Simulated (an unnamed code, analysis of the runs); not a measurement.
# Scatterers in a linear Na chain, part 2 of 3

Aim: how strongly do single defects scatter electrons in this chain?

unnamed code; DFT PBE, plane waves, PAW; relaxation of a chain's period (the session's first sound run).

So far, transmission at the energy nearest the Fermi level, one spin: step 5 (transmission between the leads, 13 atoms, defect C set into …) 0.387.

## Step 7: Relaxation of the scattering region, 14 atoms, defect HH set into the chain

This step: DFT PBE, plane waves, PAW; relaxation of a junction in a chain, ends held (unnamed code).

System of this step: linear Na chain, HH set into the chain. The cell holds 14 atoms: 12 Na and 2 H. Cell: a = 7.500 Å, b = 7.500 Å, c = 41.941 Å, α = 90.0°, β = 90.0°, γ = 90.0°. Regions: held atoms, 7 atoms (7 Na); free atoms, 7 atoms (5 Na and 2 H). Vacuum lies along a and b. The structure's axis is c.

7 atoms at the defect are free to relax, while 7 stay where the perfect chain has them, so that the ends still repeat as a lead.

input.yaml

```yaml
crystal:
  lattice:
    - [7.5, 0.0, 0.0]
    - [0.0, 7.5, 0.0]
    - [0.0, 0.0, 41.9407583167]
  atoms:
    - { symbol: Na, position: [0.5, 0.5, 0.0] }
    - { symbol: Na, position: [0.5, 0.5, 0.08034221] }
    - { symbol: Na, position: [0.5, 0.5, 0.160684419] }
    - { symbol: Na, position: [0.5, 0.5, 0.241026629] }
    - { symbol: Na, position: [0.5, 0.5, 0.321368838] }
    - { symbol: Na, position: [0.5, 0.5, 0.401711048] }
    - { symbol: Na, position: [0.5, 0.5, 0.482053257] }
    - { symbol: Na, position: [0.5, 0.5, 0.598288952] }
    - { symbol: Na, position: [0.5, 0.5, 0.678631162] }
    - { symbol: Na, position: [0.5, 0.5, 0.758973371] }
    - { symbol: Na, position: [0.5, 0.5, 0.839315581] }
    - { symbol: Na, position: [0.5, 0.5, 0.91965779] }
    - { symbol: H, position: [0.5, 0.5, 0.526675722] }
    - { symbol: H, position: [0.5, 0.5, 0.546942404] }
kpoints:
  mp_grid: { grid: [1, 1, 2] }
scf:
  occupations: { method: fermi_dirac, width: 0.05 }
hamiltonian:
  xc: pbe
relax:
  constraints: [{ sites: [0, 1, 2, 3, 9, 10, 11] }]
  f_tol: 0.03
  max_steps: 40
```

The run is started by

```sh
> dft run input.yaml --threads 4 --pin off --max-ram 8192MiB --backend cpu --events-out ev --progress --plain --runs-dir out
```

Elapsed: 30 s, on 4 threads of AMD EPYC 7R13 (Zen 3), shared host; peak memory 2.1 GiB; 1.8 min of CPU time.

Relaxation path:

```tsv
step	energy less that of the first step (eV)	largest force component (eV/Å)
1	0.0000	2.1475
2	-0.2425	0.6367
3	-0.3513	0.2200
4	-0.3660	0.1367
5	-0.3825	0.0729
6	-0.3837	0.0367
7	-0.3839	0.0114
```

Forces are held to the 8 operations that the run works with; a distortion that breaks them can't arise in this run.

The atoms that moved most (Å):

```tsv
atom	dx	dy	dz	length
Na7	0.000	0.000	-0.599	0.599
Na8	0.000	0.000	0.374	0.374
Na6	0.000	0.000	-0.317	0.317
Na5	0.000	0.000	-0.226	0.226
Na9	0.000	0.000	0.096	0.096
H13	0.000	0.000	0.063	0.063
H14	0.000	0.000	-0.023	0.023
```

This step gave:

```
energy at zero smearing : -17862.7020 eV
```

The largest force component on a free atom ends at 0.011 eV/Å, under the limit of 0.03. The first H ends nearest to H at 0.76 Å. 1 atom of the wire itself, hydrogen apart, moved by over 0.45 Å, up to 0.60 Å.

## Step 8: Transmission, 14 atoms, defect HH set into the chain

This step: DFT PBE, plane waves, PAW; transmission of a junction in a chain (unnamed code).

The transmission is computed for this geometry in the same way.

input.yaml

```yaml
crystal:
  lattice:
    - [7.5, 0.0, 0.0]
    - [0.0, 7.5, 0.0]
    - [0.0, 0.0, 41.9407583167]
  atoms:
    - { symbol: Na, position: [0.5, 0.5, 0.0] }
    - { symbol: Na, position: [0.5, 0.5, 0.08034221] }
    - { symbol: Na, position: [0.5, 0.5, 0.160684419] }
    - { symbol: Na, position: [0.5, 0.5, 0.241026629] }
    - { symbol: Na, position: [0.5, 0.5, 0.3159886009] }
    - { symbol: Na, position: [0.5, 0.5, 0.394146012] }
    - { symbol: Na, position: [0.5, 0.5, 0.467760019] }
    - { symbol: Na, position: [0.5, 0.5, 0.6072068197] }
    - { symbol: Na, position: [0.5, 0.5, 0.6809267055] }
    - { symbol: Na, position: [0.5, 0.5, 0.758973371] }
    - { symbol: Na, position: [0.5, 0.5, 0.839315581] }
    - { symbol: Na, position: [0.5, 0.5, 0.91965779] }
    - { symbol: H, position: [0.5, 0.5, 0.5281782789] }
    - { symbol: H, position: [0.5, 0.5, 0.546384954] }
kpoints:
  mp_grid: { grid: [1, 1, 3] }
scf:
  occupations: { method: fermi_dirac, width: 0.05 }
hamiltonian:
  xc: pbe
output:
  transmission:
    e_range: [-2, 2]
    de: 0.035
    kmesh: [1, 1]
    reduced_basis: true
    leads: [[11, 0]]
  dos: { projected: true, e_range: [-4, 3] }
  write_potential: true
  write_density: true
  volumetric_format: npy
```

Run time: 34 s. Hardware: 4 threads; peak memory 1.9 GiB.

This step gave:

- energy at zero smearing: -17862.7042 eV
- transmission at the energy nearest the Fermi level, one spin: 0.1738
- step of the lead's Hamiltonian: 5 meV
- conductance of the junction: 0.1718 G₀

The transmission, one spin by energy, zero at the Fermi level:

energy (eV), transmission, one spin and a bar:
```
    -2.00      0.000 
    -1.90      0.000 
    -1.79      0.000 
    -1.69      0.000 
    -1.58      0.000 
    -1.48      0.000 
    -1.37      0.000 
    -1.23      0.000 
    -1.12      0.000 
    -1.02      0.000 
    -0.92      0.000 
    -0.81      0.081 ########
    -0.70      0.066 #######
    -0.60      0.096 ##########
    -0.49      0.117 ############
    -0.39      0.117 ############
    -0.28      0.125 #############
    -0.18      0.148 ###############
    -0.07      0.170 #################
    -0.01      0.174 #################
     0.07      0.169 #################
     0.17      0.154 ###############
     0.28      0.144 ##############
     0.38      0.144 ##############
     0.48      0.155 ###############
     0.59      0.171 #################
     0.69      0.188 ###################
     0.80      0.201 ####################
     0.91      0.208 #####################
     1.01      0.214 #####################
     1.11      0.222 ######################
     1.22      0.234 #######################
     1.36      0.256 ##########################
     1.47      0.274 ###########################
     1.57      0.288 #############################
     1.68      0.294 #############################
     1.78      0.293 #############################
     1.89      0.291 #############################
     1.99      0.300 ##############################
```

The open channels of the lead, one spin by energy, zero at the Fermi level:

```tsv
energy (eV)	open channels of the lead, one spin
-0.915	0
-0.810	1
-0.705	1
-0.600	1
-0.495	1
-0.390	1
-0.285	1
-0.215	1
-0.110	1
-0.005	1
0.100	1
0.205	1
0.310	1
0.415	1
0.485	1
0.590	1
0.695	1
0.800	1
0.905	1
1.010	1
1.115	1
1.185	1
1.290	1
1.395	1
1.500	1
1.605	1
1.710	1
1.815	1
1.885	1
```

Projected DOS an atom over height of the atomic layer and energy from the Fermi level. Layers: Na Na Na Na Na Na Na H H Na Na Na Na Na (hydrogen named only where alone); broadened by a Gaussian of 0.15 eV, since few k-points sample the long cell.

Ten even steps from '_' (0.00 states/eV) to '@' (1.53 states/eV), each cell a mean:
```
::::....::--..____..--::....
----::__..--::____::==::__..
....==::__----____::--__::==
::::::==..::--____--::__==::
----..==::..==____==..::==..
----==..++__++____++__++::==
======::++..**____**..**--==
++++==**--==##____**==--##==
######**++@@**____**@@++##%%
******##@@%%--____==@@%%****
......::::..________........
____________________________
____________________________
____________________________
____________________________
____________________________
____________________________
____________________________
____________________________
____________________________
____________________________
____________________________
```
Columns: height of the atomic layer (Å) from 0 to 38.6 (not evenly spaced); rows upwards: energy from the Fermi level (eV) from -3.98 to 1.47.

The conductance is 0.172 G₀, with 1 channel a spin open in the lead. The lead's Hamiltonian steps by 5.0 meV, which the program lets pass, though it counts in the error estimate.

## Step 9: Conductance and thermopower from T(E), 14 atoms

This step: Landauer integrals over the computed T(E), interpolated linearly between its energies (analysis of the runs above).

Numbers from this step:

- conductance at 300 K, interpolated from T(E): 0.1716 G₀
- thermopower at 300 K: 0.4091 μV/K
- Lorenz number over L0: 0.9678

T(E) held rigid; rough near sharp steps of T(E). Conductance at 300 K against shift of the leads' level:

shift of the leads' level (eV), log10 conductance at 300 K (G₀) and a bar from the least value:
```
    -0.95       -2.9 
    -0.90       -2.1 ##########
    -0.80       -1.2 #####################
    -0.75       -1.2 ######################
    -0.65       -1.1 #######################
    -0.60       -1.0 ########################
    -0.55       -1.0 ########################
    -0.45       -0.9 #########################
    -0.40       -0.9 #########################
    -0.30       -0.9 #########################
    -0.25       -0.9 ##########################
    -0.20       -0.8 ##########################
    -0.10       -0.8 ###########################
    -0.05       -0.8 ###########################
     0.05       -0.8 ###########################
     0.10       -0.8 ###########################
     0.15       -0.8 ###########################
     0.25       -0.8 ##########################
     0.30       -0.8 ##########################
     0.40       -0.8 ##########################
     0.45       -0.8 ##########################
     0.55       -0.8 ###########################
     0.60       -0.8 ###########################
     0.65       -0.7 ###########################
     0.75       -0.7 ############################
     0.80       -0.7 ############################
     0.90       -0.7 ############################
     0.95       -0.7 ############################
     1.00       -0.7 ############################
     1.10       -0.7 ############################
     1.15       -0.6 #############################
     1.25       -0.6 #############################
     1.30       -0.6 #############################
     1.35       -0.6 #############################
     1.45       -0.6 ##############################
     1.50       -0.6 ##############################
     1.60       -0.5 ##############################
     1.65       -0.5 ##############################
```

T(E) held rigid; rough near sharp steps of T(E). Thermopower at 300 K against shift of the leads' level:

shift of the leads' level (eV), thermopower at 300 K (μV/K) and a bar from the least value:
```
    -0.95       -407 
    -0.85       -127 ####################
    -0.70        -18 ############################
    -0.60        -20 ############################
    -0.45         -2 #############################
    -0.35         -4 #############################
    -0.20        -11 #############################
    -0.10         -7 #############################
     0.05          3 ##############################
     0.15          6 ##############################
     0.30          1 ##############################
     0.40         -3 #############################
     0.55         -7 #############################
     0.65         -6 #############################
     0.80         -4 #############################
     0.90         -2 #############################
     1.05         -2 #############################
     1.15         -4 #############################
     1.30         -5 #############################
     1.40         -5 #############################
     1.55         -3 #############################
     1.65         -1 ##############################
```

The two levels move by half the bias each and T(E) is held rigid. The current from the zero-bias T(E) by bias:

```tsv
bias (V)	current from the zero-bias T(E) (μA)
0.000	0
0.100	1.32
0.200	2.62
0.300	3.86
0.400	5.03
0.500	6.14
0.600	7.20
0.700	8.23
0.800	9.26
0.900	10.3
1.000	11.3
1.100	12.4
1.200	13.4
1.300	14.5
1.400	15.5
1.500	16.5
1.600	17.5
1.700	18.4
1.800	19.3
1.900	20.1
2.000	20.9
```

The thermopower is 0.409 μV/K. The Lorenz ratio is 0.97, where the Wiedemann-Franz law gives 1. Moving the level by up to 0.1 eV either way gives -7.0 to 5.3 μV/K.

## Step 10: Transmission, 12 atoms, defect one atom moved sideways, not relaxed

This step: DFT PBE, plane waves, PAW; transmission of a junction in a chain (unnamed code).

System of this step: linear Na chain, one atom moved sideways, not relaxed. The cell holds 12 atoms: 12 Na. Its edges and angles: a = 7.500 Å, b = 7.500 Å, c = 40.435 Å, α = 90.0°, β = 90.0°, γ = 90.0°. Regions: held atoms, 8 atoms (8 Na); free atoms, 4 atoms (4 Na). Vacuum lies along a and b. The structure's axis is c.

input.yaml, the sections that differ from step 8:

```yaml
crystal:
  lattice:
    - [7.5, 0.0, 0.0]
    - [0.0, 7.5, 0.0]
    - [0.0, 0.0, 40.4353583167]
  atoms:
    - { symbol: Na, position: [0.5, 0.5, 0.0] }
    - { symbol: Na, position: [0.5, 0.5, 0.083333333] }
    - { symbol: Na, position: [0.5, 0.5, 0.166666667] }
    - { symbol: Na, position: [0.5, 0.5, 0.25] }
    - { symbol: Na, position: [0.5, 0.5, 0.333333333] }
    - { symbol: Na, position: [0.5, 0.5, 0.416666667] }
    - { symbol: Na, position: [0.553333333, 0.5, 0.5] }
    - { symbol: Na, position: [0.5, 0.5, 0.583333333] }
    - { symbol: Na, position: [0.5, 0.5, 0.666666667] }
    - { symbol: Na, position: [0.5, 0.5, 0.75] }
    - { symbol: Na, position: [0.5, 0.5, 0.833333333] }
    - { symbol: Na, position: [0.5, 0.5, 0.916666667] }
# kpoints, scf, hamiltonian, output: as in step 8
```

The job ended after 25 s (4 threads; peak memory 1.8 GiB).

Numbers from this step:

```yaml
energy_at_zero_smearing: -17831.3357 eV
transmission_at_the_energy_nearest_the_fermi_level_one_spin: 1.0000
step_of_the_lead_s_hamiltonian: 0.3 meV
conductance_of_the_junction: 1.000 G₀
```

The transmission, one spin by energy, zero at the Fermi level:

```tsv
energy (eV)	transmission, one spin
-2.000	0
-1.895	0
-1.790	0
-1.685	0
-1.615	0
-1.510	0
-1.405	0
-1.300	0
-1.195	0
-1.090	0
-0.985	0
-0.915	0
-0.810	1.000
-0.705	1.000
-0.600	1.000
-0.495	1.000
-0.390	1.000
-0.285	1.000
-0.215	1
-0.110	1.000
-0.005	1.000
0.100	1.000
0.205	1.000
0.310	1.000
0.415	1.000
0.485	1.000
0.590	1.000
0.695	1.000
0.800	1.000
0.905	1.000
1.010	1.000
1.115	1.000
1.185	1.000
1.290	1.000
1.395	1.000
1.500	1.000
1.605	1.000
1.710	1.000
1.815	1.000
1.885	1.000
```

Open channels of the lead, one spin against energy, zero at the Fermi level:

energy (eV), open channels of the lead, one spin and a bar:
```
    -2.00       0.00 
    -1.90       0.00 
    -1.79       0.00 
    -1.69       0.00 
    -1.58       0.00 
    -1.48       0.00 
    -1.37       0.00 
    -1.23       0.00 
    -1.12       0.00 
    -1.02       0.00 
    -0.92       0.00 
    -0.81       1.00 ##############################
    -0.70       1.00 ##############################
    -0.60       1.00 ##############################
    -0.49       1.00 ##############################
    -0.39       1.00 ##############################
    -0.28       1.00 ##############################
    -0.18       1.00 ##############################
    -0.07       1.00 ##############################
    -0.01       1.00 ##############################
     0.07       1.00 ##############################
     0.17       1.00 ##############################
     0.28       1.00 ##############################
     0.38       1.00 ##############################
     0.48       1.00 ##############################
     0.59       1.00 ##############################
     0.69       1.00 ##############################
     0.80       1.00 ##############################
     0.91       1.00 ##############################
     1.01       1.00 ##############################
     1.11       1.00 ##############################
     1.22       1.00 ##############################
     1.36       1.00 ##############################
     1.47       1.00 ##############################
     1.57       1.00 ##############################
     1.68       1.00 ##############################
     1.78       1.00 ##############################
     1.89       1.00 ##############################
     1.99       1.00 ##############################
```

Projected DOS an atom over height of the atomic layer and energy from the Fermi level. Layers: Na Na Na Na Na Na Na Na Na Na Na Na (hydrogen named only where alone); broadened by a Gaussian of 0.15 eV, since few k-points sample the long cell.

Values in states/eV, 22 rows by 12 columns, each cell a mean:
```
0.33 0.33 0.32 0.33 0.33 0.33 0.33 0.33 0.33 0.33 0.32 0.33
0.32 0.32 0.31 0.31 0.32 0.32 0.32 0.32 0.32 0.31 0.31 0.32
0.38 0.39 0.39 0.38 0.38 0.39 0.39 0.39 0.38 0.38 0.39 0.39
0.48 0.47 0.48 0.48 0.47 0.48 0.48 0.48 0.47 0.48 0.48 0.47
0.46 0.45 0.45 0.46 0.45 0.45 0.46 0.45 0.45 0.46 0.45 0.45
0.56 0.57 0.56 0.57 0.56 0.56 0.57 0.56 0.56 0.57 0.56 0.57
0.66 0.66 0.66 0.66 0.66 0.66 0.67 0.66 0.66 0.66 0.66 0.66
0.85 0.85 0.85 0.85 0.85 0.86 0.86 0.86 0.85 0.85 0.85 0.85
1.30 1.30 1.30 1.30 1.30 1.30 1.30 1.30 1.30 1.30 1.30 1.30
0.99 0.99 0.99 0.99 0.99 0.98 0.98 0.98 0.99 0.99 0.99 0.99
0.14 0.14 0.14 0.14 0.14 0.13 0.13 0.13 0.14 0.14 0.14 0.14
0.00 0.00 0.00 0.00 0.00 0.00 0.00 0.00 0.00 0.00 0.00 0.00
0.00 0.00 0.00 0.00 0.00 0.00 0.00 0.00 0.00 0.00 0.00 0.00
0.00 0.00 0.00 0.00 0.00 0.00 0.00 0.00 0.00 0.00 0.00 0.00
0.00 0.00 0.00 0.00 0.00 0.00 0.00 0.00 0.00 0.00 0.00 0.00
0.00 0.00 0.00 0.00 0.00 0.00 0.00 0.00 0.00 0.00 0.00 0.00
0.00 0.00 0.00 0.00 0.00 0.00 0.00 0.00 0.00 0.00 0.00 0.00
0.00 0.00 0.00 0.00 0.00 0.00 0.00 0.00 0.00 0.00 0.00 0.00
0.00 0.00 0.00 0.00 0.00 0.00 0.00 0.00 0.00 0.00 0.00 0.00
0.00 0.00 0.00 0.00 0.00 0.00 0.00 0.00 0.00 0.00 0.00 0.00
0.00 0.00 0.00 0.00 0.00 0.00 0.00 0.00 0.00 0.00 0.00 0.00
0.00 0.00 0.00 0.00 0.00 0.00 0.00 0.00 0.00 0.00 0.00 0.00
```
Columns: height of the atomic layer (Å) from 0 to 37.1; rows upwards: energy from the Fermi level (eV) from -3.98 to 1.47.

The conductance is 1.00 G₀, with 1 channel a spin open in the lead. The lead's Hamiltonian steps by 0.3 meV, which the program lets pass, though it counts in the error estimate.

(Continued in part 3 of 3.)

[Logs are printed without paths, hosts, clocks, repeated set-up lines and the standing remarks that a program may print on its own settings, such as how far it seeks lower states.]

[Hosts, paths, dates, database ids (printed as entryN), source tags and the programs' standing remarks are cut or masked in the printed files.]
